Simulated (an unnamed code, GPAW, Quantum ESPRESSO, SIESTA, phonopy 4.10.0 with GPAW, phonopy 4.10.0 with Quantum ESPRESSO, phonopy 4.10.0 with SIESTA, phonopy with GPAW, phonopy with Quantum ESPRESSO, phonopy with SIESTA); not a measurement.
**NaSnBr3 (Pm-3m): zone-centre modes from displaced atoms**

Aim: the zone-centre modes of NaSnBr3 (Pm-3m) from the forces on displaced atoms, in more than one program.

Main program and level: Quantum ESPRESSO 7.5; DFT LDA, plane waves, GBRV ultrasoft pseudopotentials (first level).

Most raw output is cut from this account.

The structure was built from a prototype and need not be the compound's stable phase.

**1. Set-up**

The structure is cubic, space group Pm-3m (No. 221). The conventional cell has a = 5.998 Å, b = 5.998 Å, c = 5.998 Å, α = 90.00°, β = 90.00°, γ = 90.00°. Nearest to Na lie 12 Br at 4.24 Å. Nearest to Sn lie 6 Br at 3.00 Å. Nearest to Br lie 2 Sn at 3.00 Å. Farther neighbours and most contacts between anions are not listed.

**2. A probe with smearing**

A cheap run with smearing and empty bands tells whether the crystal has a gap, which sets the smearing width and the k meshes later on.

This step: DFT LDA, scalar-relativistic, plane waves, PAW; PAW set soft_1 (unnamed code).

input.yaml reads:

```yaml
crystal:
  lattice:
    - [5.9976, 0.0, 0.0]
    - [0.0, 5.9976, 0.0]
    - [0.0, 0.0, 5.9976]
  atoms:
    - { symbol: Na, position: [0.0, 0.0, 0.0] }
    - { symbol: Sn, position: [0.5, 0.5, 0.5] }
    - { symbol: Br, position: [0.5, 0.5, 0.0] }
    - { symbol: Br, position: [0.5, 0.0, 0.5] }
    - { symbol: Br, position: [0.0, 0.5, 0.5] }
kpoints:
  mp_grid: { grid: [4, 4, 4] }
hamiltonian:
  xc: lda
  pseudopotentials: { kind: paw, paw: { folder: soft_1 }, xc_functional: pbe }
scf:
  occupations: { method: gaussian, width: 0.1 }
output:
  forces: true
  stress: true
  eigenvalues: true
```

Command:

```bash
$ dft run input.yaml --threads 4 --pin off --max-ram 9216MiB --backend cpu --events-out ev --progress --plain --runs-dir out
```

Run time: 1 s. Hardware: 4 threads of AMD EPYC 7B13 (Zen 3), shared host; peak memory 0.54 GiB; 3.4 s of CPU time.

Worked out from the results:

- pressure: -2.896 GPa
- gap on the k-mesh: 0.8285 eV
- volume per atom: 43.15 Å³

A gap of 0.83 eV opens on this mesh, so the crystal is taken as an insulator; the start stands at -2.9 GPa.

**3. Relaxing the cell, Quantum ESPRESSO LDA**

A level has its own equilibrium cell, which is sought here; levels that aren't relaxed below take the first one's cell. Plane waves with GBRV ultrasoft potentials: the basis doesn't move with the atoms and converges with the cutoff.

This step: DFT LDA, plane waves, GBRV ultrasoft pseudopotentials (Quantum ESPRESSO 7.5).

relax.py reads:

```python
import os
import numpy as np
from ase.io import read, write
from ase.calculators.espresso import Espresso, EspressoProfile
from ase.constraints import FixSymmetry
from ase.optimize import BFGS
from ase.filters import FrechetCellFilter

def calculator(label):
    return Espresso(profile=EspressoProfile(command='mpirun -n 4 pw.x -nk 4', pseudo_dir=os.path.abspath('pseudo')), directory=label,
                    pseudopotentials={'Na': 'Na.upf', 'Sn': 'Sn.upf', 'Br': 'Br.upf'}, kpts=(4, 4, 4),
                    input_data=dict(ecutwfc=61.0, ecutrho=366.0, occupations='smearing', smearing='gaussian', degauss=0.002, conv_thr=1e-10,
                                    mixing_beta=0.7, electron_maxstep=200, tprnfor=True, tstress=True))

atoms = read('POSCAR')
atoms.set_constraint(FixSymmetry(atoms, symprec=1e-3))
atoms.calc = calculator('relax')
opt = BFGS(FrechetCellFilter(atoms), trajectory='relax.traj')
if not opt.run(fmax=0.002, steps=80):
    raise RuntimeError('relaxation not converged')
print('cell', atoms.cell.cellpar().round(4), 'volume per atom', round(atoms.get_volume() / len(atoms), 4))
```

POSCAR reads:

```
Na Sn Br
 1.0000000000000000
     5.9976000000000003    0.0000000000000000    0.0000000000000000
     0.0000000000000000    5.9976000000000003    0.0000000000000000
     0.0000000000000000    0.0000000000000000    5.9976000000000003
 Na  Sn  Br 
   1   1   3
Direct
  0.0000000000000000  0.0000000000000000  0.0000000000000000
  0.5000000000000000  0.5000000000000000  0.5000000000000000
  0.5000000000000000  0.5000000000000000  0.0000000000000000
  0.5000000000000000  0.0000000000000000  0.5000000000000000
  0.0000000000000000  0.5000000000000000  0.5000000000000000
```

Command:

```bash
$ python relax.py
```

The steps of the relaxation:

```csv
step,energy less that of the first step (eV),volume (Å³)
1,0.0000,215.74
2,-0.0259,214.29
3,-0.3326,190.06
4,-0.3628,179.51
5,-0.3630,180.07
6,-0.3630,179.99
```

```csv
"conventional cell, symmetrised",before,after,change
a (Å),5.998,5.646,-5.9 %
b (Å),5.998,5.646,-5.9 %
c (Å),5.998,5.646,-5.9 %
volume (Å³/atom),43.15,36.00,-16.6 %
```

Final coordinates:

```cif
data_structure
_symmetry_space_group_name_H-M 'P 1'
_symmetry_Int_Tables_number 1
_cell_length_a 5.6462
_cell_length_b 5.6462
_cell_length_c 5.6462
_cell_angle_alpha 90.000
_cell_angle_beta 90.000
_cell_angle_gamma 90.000
_cell_volume 179.99
loop_
_atom_site_label
_atom_site_type_symbol
_atom_site_fract_x
_atom_site_fract_y
_atom_site_fract_z
_atom_site_occupancy
Na1 Na 0.00000 0.00000 0.00000 1
Sn2 Sn 0.50000 0.50000 0.50000 1
Br3 Br 0.50000 0.50000 0.00000 1
Br4 Br 0.50000 0.00000 0.50000 1
Br5 Br 0.00000 0.50000 0.50000 1
```

Numbers from this step:

* volume per atom: 36.00 Å³

The cutoff is raised for this step, since the stress converges more slowly than the forces and a low one would shrink the cell.

**4. Forces on displaced atoms, Quantum ESPRESSO LDA (own cell)**

At the zone centre all cells move alike, so single atoms of the unit cell are moved, by 0.01 Å along the few directions that symmetry leaves unlike.

forces.py reads:

```python
import os
import numpy as np
from ase.io import read, write
from ase.calculators.espresso import Espresso, EspressoProfile
from glob import glob

def calculator(label):
    return Espresso(profile=EspressoProfile(command='mpirun -n 4 pw.x -nk 4', pseudo_dir=os.path.abspath('pseudo')), directory=label,
                    pseudopotentials={'Na': 'Na.upf', 'Sn': 'Sn.upf', 'Br': 'Br.upf'}, kpts=(4, 4, 4),
                    input_data=dict(ecutwfc=45.0, ecutrho=270.0, occupations='smearing', smearing='gaussian', degauss=0.002, conv_thr=1e-10,
                                    mixing_beta=0.7, electron_maxstep=200, tprnfor=True, tstress=False))

forces = []
for name in sorted(glob('POSCAR-*')):
    atoms = read(name, format='vasp')
    atoms.calc = calculator(name.replace('POSCAR', 'disp'))
    forces.append(atoms.get_forces())
    print(name, 'energy', round(atoms.get_potential_energy(), 6), 'eV  largest force', round(float(abs(forces[-1]).max()), 5), 'eV/A', flush=True)
np.save('forces.npy', np.array(forces))
```

POSCAR reads:

```
Na Sn Br
 1.0000000000000000
     5.6461633999999963    0.0000000000000000    0.0000000000000000
     0.0000000000000000    5.6461633999999963    0.0000000000000000
     0.0000000000000000    0.0000000000000000    5.6461633999999963
 Na  Sn  Br 
   1   1   3
Direct
  0.0000000000000000  0.0000000000000000  0.0000000000000000
  0.5000000000000000  0.5000000000000000  0.5000000000000000
  0.5000000000000000  0.5000000000000000  0.0000000000000000
  0.5000000000000000  0.0000000000000000  0.5000000000000000
  0.0000000000000000  0.5000000000000000  0.5000000000000000
```

displace.py reads:

```python
import phonopy
from phonopy.interface.calculator import read_crystal_structure, write_supercells_with_displacements

cell, info = read_crystal_structure('POSCAR', interface_mode='vasp')
ph = phonopy.Phonopy(cell, supercell_matrix=[1, 1, 1], primitive_matrix='P')
ph.generate_displacements(distance=0.01)
write_supercells_with_displacements('vasp', ph.supercell, ph.supercells_with_displacements)
ph.save('phonopy_disp.yaml')
print(len(ph.supercells_with_displacements), 'displaced supercells of', len(ph.supercell), 'atoms')
```

Command:

```bash
$ python displace.py
$ python forces.py
```

The largest force components lie between 0.0052 and 0.017 eV/Å. The forces are taken at 45 Ry, well under the cutoff of the relaxation, so they carry a larger basis error.

**5. Force constants by phonopy, Quantum ESPRESSO LDA (own cell)**

Forces over shifts give the constants, symmetry fills in the rest, and the drift of the forces is removed so that the acoustic modes vanish at Γ.

phonons.py reads:

```python
import numpy as np
import phonopy

ph = phonopy.load('phonopy_disp.yaml', produce_fc=False, is_nac=False)
f = np.load('forces.npy')
ph.forces = f - f.mean(axis=1, keepdims=True)
ph.produce_force_constants()
ph.symmetrize_force_constants()
ph.run_qpoints([[0, 0, 0]])
print('THz', np.round(ph.qpoints.frequencies[0], 3))
ph.set_irreps([0, 0, 0], degeneracy_tolerance=0.05)
ph.show_irreps()
```

Command:

```bash
$ python phonons.py
```

Numbers from this step:

| Property | Result |
| --- | --- |
| highest optical zone-centre mode (no LO-TO term) | 91.43 cm⁻¹ |
| lowest optical zone-centre mode | -87.12 cm⁻¹ |

No LO-TO term; unit eigenvectors of the mass-weighted matrix. Modes at Γ, with each element's share of the kinetic energy (negative means imaginary):

```csv
mode,frequency (cm⁻¹),symmetry,Na %,Sn %,Br %
1,-87.1,T1u,83,0,17
2,-87.1,T1u,83,0,17
3,-87.1,T1u,83,0,17
4,-37.5,T2u,0,0,100
5,-37.5,T2u,0,0,100
6,-37.5,T2u,0,0,100
7,0.0,T1u,6,31,63
8,0.0,T1u,6,31,63
9,0.0,T1u,6,31,63
10,32.7,T1u,11,26,63
11,32.7,T1u,11,26,63
12,32.7,T1u,11,26,63
13,91.4,T1u,0,43,57
14,91.4,T1u,0,43,57
15,91.4,T1u,0,43,57
```

Displacements in mode 2 (-87.1 cm⁻¹), the largest set to 1:
```
Na1  0.00  0.00  1.00
Sn2  0.00  0.00  0.02
Br3  0.00  0.00  0.02
Br4  0.00  0.00 -0.17
Br5  0.00  0.00 -0.17
```

Displacements in mode 6 (-37.5 cm⁻¹), the largest set to 1:
```
Na1  0.00  0.00  0.00
Sn2  0.00  0.00  0.00
Br3  0.07 -0.16  0.00
Br4 -0.07  0.00  1.00
Br5  0.00  0.16 -1.00
```

The lowest optical mode at Γ is imaginary, 87i cm⁻¹.

**6. Displaced cells, GPAW LDA**

Plane waves don't move with the atoms and converge with the cutoff; the PAW setups add fixed atomic parts.

This step: DFT LDA, scalar-relativistic, plane waves, GPAW PAW setups (GPAW 26.7.0).

forces.py reads:

```python
import os
import numpy as np
from ase.io import read, write
from gpaw import GPAW, PW, FermiDirac
from glob import glob
from ase.parallel import parprint, world

def calculator(label):
    return GPAW(mode=PW(650), xc='LDA', kpts={'size': (4, 4, 4), 'gamma': True}, occupations=FermiDirac(0.01),
                convergence={'forces': 1e-4, 'density': 1e-7}, maxiter=200, txt=label + '.txt')

forces = []
for name in sorted(glob('POSCAR-*')):
    atoms = read(name, format='vasp')
    atoms.calc = calculator(name.replace('POSCAR', 'disp'))
    forces.append(atoms.get_forces())
    parprint(name, 'energy', round(atoms.get_potential_energy(), 6), 'eV  largest force', round(float(abs(forces[-1]).max()), 5), 'eV/A', flush=True)
if world.rank == 0:
    np.save('forces.npy', np.array(forces))
```

POSCAR is that of step 4.

displace.py is that of step 4.

Command:

```bash
$ python displace.py
$ mpirun -n 4 gpaw python forces.py
```

Worked out from the results:

| Item | Value |
| --- | --- |
| net force left over, by displaced cell | 0, 0, 0 eV/Å |

The largest force components lie between 0.0053 and 0.016 eV/Å.

**7. From forces to phonons, GPAW LDA**

phonons.py is that of step 5.

Command:

```bash
$ python phonons.py
```

Worked out from the results:

* highest optical zone-centre mode (no LO-TO term): 89.04 cm⁻¹
* lowest optical zone-centre mode: -87.64 cm⁻¹

No LO-TO term; unit eigenvectors of the mass-weighted matrix. Modes at Γ, with each element's share of the kinetic energy (negative means imaginary):

```csv
mode,frequency (cm⁻¹),symmetry,Na %,Sn %,Br %
1,-87.6,T1u,83,0,16
2,-87.6,T1u,83,0,16
3,-87.6,T1u,83,0,16
4,-37.2,T2u,0,0,100
5,-37.2,T2u,0,0,100
6,-37.2,T2u,0,0,100
7,0.0,T1u,6,31,63
8,0.0,T1u,6,31,63
9,0.0,T1u,6,31,63
10,35.2,T1u,11,26,63
11,35.2,T1u,11,26,63
12,35.2,T1u,11,26,63
13,89.0,T1u,0,43,57
14,89.0,T1u,0,43,57
15,89.0,T1u,0,43,57
```

The highest optical mode goes from 91.4 cm⁻¹ in the first level to 89.0 cm⁻¹ in the same cell.

**8. The two compared: Quantum ESPRESSO LDA GBRV ultrasoft 45 (own cell) and GPAW LDA 650**

Modes are matched by rank at each shared wavevector, so modes of unlike symmetry can be paired where their order differs.

Numbers from this step:

```yaml
root_mean_square_difference: 1.74 cm⁻¹
largest_difference: 2.46 cm⁻¹
```

Mode numbers are those of the first run; the acoustic modes at Γ are left out. Frequencies side by side, by row:

```csv
q (reciprocal lattice),mode,Quantum ESPRESSO LDA GBRV ultrasoft 45 (own cell) (cm⁻¹),GPAW LDA 650 (cm⁻¹)
0 0 0,1,-87.12,-87.64
0 0 0,2,-87.12,-87.64
0 0 0,3,-87.12,-87.64
0 0 0,4,-37.53,-37.2
0 0 0,5,-37.53,-37.2
0 0 0,6,-37.53,-37.2
0 0 0,10,32.73,35.19
0 0 0,11,32.73,35.19
0 0 0,12,32.73,35.19
0 0 0,13,91.43,89.04
0 0 0,14,91.43,89.04
0 0 0,15,91.43,89.04
```

The largest difference on the solved modes is 2.5 cm⁻¹, 2.7 % of the first level's highest frequency.

**9. Displaced cells, SIESTA LDA TZP**

Strictly confined atomic orbitals (TZP) keep the basis small; forces then carry an error of the basis and a ripple from the real-space grid.

This step: DFT LDA, numerical atomic orbitals (TZP), PseudoDojo norm-conserving pseudopotentials converted to PSML (SIESTA 5.4.2).

forces.py reads:

```python
import os
import numpy as np
from ase.io import read, write
from ase.units import Rydberg
from ase.calculators.siesta import Siesta
from ase.calculators.siesta.parameters import Species
from glob import glob

def calculator(label):
    return Siesta(label='siesta', directory=label, command='mpirun -n 4 siesta < PREFIX.fdf > PREFIX.out', xc='PW92', basis_set='TZP',
                  energy_shift=0.02 * Rydberg, mesh_cutoff=800 * Rydberg, spin='non-polarized', pseudo_path=os.path.abspath('pseudo'), symlink_pseudos=True,
                  species=[Species(symbol=e, basis_set='TZP', pseudopotential=e + '.psml') for e in ['Na', 'Sn', 'Br']],
                  fdf_arguments={'kgrid.MonkhorstPack': ['4 0 0 0.0', '0 4 0 0.0', '0 0 4 0.0'], 'SCF.DM.Tolerance': 1e-6, 'MaxSCFIterations': 200, 'SCF.MustConverge': True,
                                 'ElectronicTemperature': '0.01 eV', 'SCF.Mixer.Weight': 0.2, 'SCF.Mixer.History': 8, 'Diag.ParallelOverK': True,
                                 'Grid.CellSampling': ['0.5 0.5 0.0', '0.5 0.0 0.5', '0.0 0.5 0.5']})

forces = []
for name in sorted(glob('POSCAR-*')):
    atoms = read(name, format='vasp')
    atoms.calc = calculator(name.replace('POSCAR', 'disp'))
    forces.append(atoms.get_forces())
    print(name, 'energy', round(atoms.get_potential_energy(), 6), 'eV  largest force', round(float(abs(forces[-1]).max()), 5), 'eV/A', flush=True)
np.save('forces.npy', np.array(forces))
```

POSCAR is that of step 6.

displace.py is that of step 6.

Command:

```bash
$ python displace.py
$ python forces.py
```

Worked out from the results:

```yaml
net_force_left_over_by_displaced_cell: 7.00e-5, 2.60e-4, 2.20e-4 eV/Å
```

The largest force components lie between 0.0070 and 0.015 eV/Å.

**10. From forces to phonons, SIESTA LDA TZP**

phonons.py is that of step 7.

Command:

```bash
$ python phonons.py
```

Numbers from this step:

```
highest optical zone-centre mode (no LO-TO term) : 99.52 cm⁻¹
lowest optical zone-centre mode                  : -100 cm⁻¹
```

No LO-TO term; unit eigenvectors of the mass-weighted matrix. The modes at Γ (shares of kinetic energy by element, %) (negative means imaginary):

```csv
mode,frequency (cm⁻¹),symmetry,Na %,Sn %,Br %
1,-100.0,T1u,84,0,16
2,-100.0,T1u,84,0,16
3,-100.0,T1u,84,0,16
4,-46.2,T2u,0,0,100
5,-46.2,T2u,0,0,100
6,-46.2,T2u,0,0,100
7,0.0,T1u,6,31,63
8,0.0,T1u,6,31,63
9,0.0,T1u,6,31,63
10,36.3,T1u,10,38,52
11,36.3,T1u,10,38,52
12,36.3,T1u,10,38,52
13,99.5,T1u,0,30,70
14,99.5,T1u,0,30,70
15,99.5,T1u,0,30,70
```

The highest optical mode goes from 91 cm⁻¹ in the first level to 100 cm⁻¹ in the same cell.

**11. Side by side: Quantum ESPRESSO LDA GBRV ultrasoft 45 (own cell) and SIESTA LDA TZP**

Numbers from this step:

* root-mean-square difference: 8.93 cm⁻¹
* largest difference: 12.88 cm⁻¹

Optical modes, paired by symmetry label. Frequencies side by side, by row:

```csv
q (reciprocal lattice),mode,Quantum ESPRESSO LDA GBRV ultrasoft 45 (own cell) (cm⁻¹),SIESTA LDA TZP (cm⁻¹)
0 0 0,1,-87.12,-100
0 0 0,2,-87.12,-100
0 0 0,3,-87.12,-100
0 0 0,4,-37.53,-46.18
0 0 0,5,-37.53,-46.18
0 0 0,6,-37.53,-46.18
0 0 0,10,32.73,36.32
0 0 0,11,32.73,36.32
0 0 0,12,32.73,36.32
0 0 0,13,91.43,99.52
0 0 0,14,91.43,99.52
0 0 0,15,91.43,99.52
```

The largest difference on the solved modes is 12.9 cm⁻¹, 14 % of the first level's highest frequency, on a mode that goes from 87i to 100i cm⁻¹.

**12. The ladder**

Results are set side by side.

Optical modes at the zone centre, no LO-TO term. Levels:

```csv
level,volume (Å³/atom),highest (cm⁻¹),median (cm⁻¹),lowest optical (cm⁻¹),imaginary modes
Quantum ESPRESSO LDA GBRV ultrasoft 45 (own cell),36,91.4,-2.4,-87.1,6
GPAW LDA 650,36,89,-1,-87.6,6
SIESTA LDA TZP,36,99.5,-4.9,-100,6
```

The highest mode spans 89.0 to 99.5 cm⁻¹ over the rows.

**13. What came out**

```json
{"space group after relaxation": "Pm-3m", "highest and lowest optical mode, Quantum ESPRESSO LDA GBRV ultrasoft 45 (own cell)": "91 and -87 cm⁻¹", "highest and lowest optical mode, GPAW LDA 650": "89 and -88 cm⁻¹", "highest and lowest optical mode, SIESTA LDA TZP": "100 and -100 cm⁻¹", "highest optical zone-centre mode (no LO-TO term) (first level)": "91.4 cm⁻¹"}
```

In words: With Quantum ESPRESSO LDA the optical modes of NaSnBr3 at the zone centre run from 87i to 91 cm⁻¹, so the structure is a saddle point at this level. Without the LO-TO term the highest polar mode is the transverse one. In the first level's cell, GPAW LDA 650 misses Quantum ESPRESSO LDA GBRV ultrasoft 45 by 1.9 %, and SIESTA LDA TZP, the farthest, misses it by 9.8 % of its highest frequency (root mean square). GPAW LDA 650 and SIESTA LDA TZP stand 10 % apart by the same measure. Imaginary modes count as negative numbers here; near zero a small change of the force constants moves a frequency far, so these shares overstate differences in soft modes and another measure could rank the levels otherwise. Where modes are paired by rank, a crossing of modes can hide larger changes than these shares show. Every level has imaginary modes at the zone centre, so this structure is a saddle point. No LO-TO term was added to the displaced-cell results, so polar modes near Γ lack their splitting. These are harmonic frequencies at zero temperature: anharmonic shifts and linewidths and thermal expansion are left out. The unnamed code's run uses PAW files made for PBE under another functional. The structure is a hypothetical one, built on a prototype.

[Host names and launcher messages were left out of these logs when they were recorded.]

[Logs are printed without paths, hosts, clocks, repeated set-up lines and the standing remarks that a program may print on its own settings, such as how far it seeks lower states.]

[Hosts, paths, dates, database ids (printed as entryN), source tags and the programs' standing remarks are cut or masked in the printed files.]
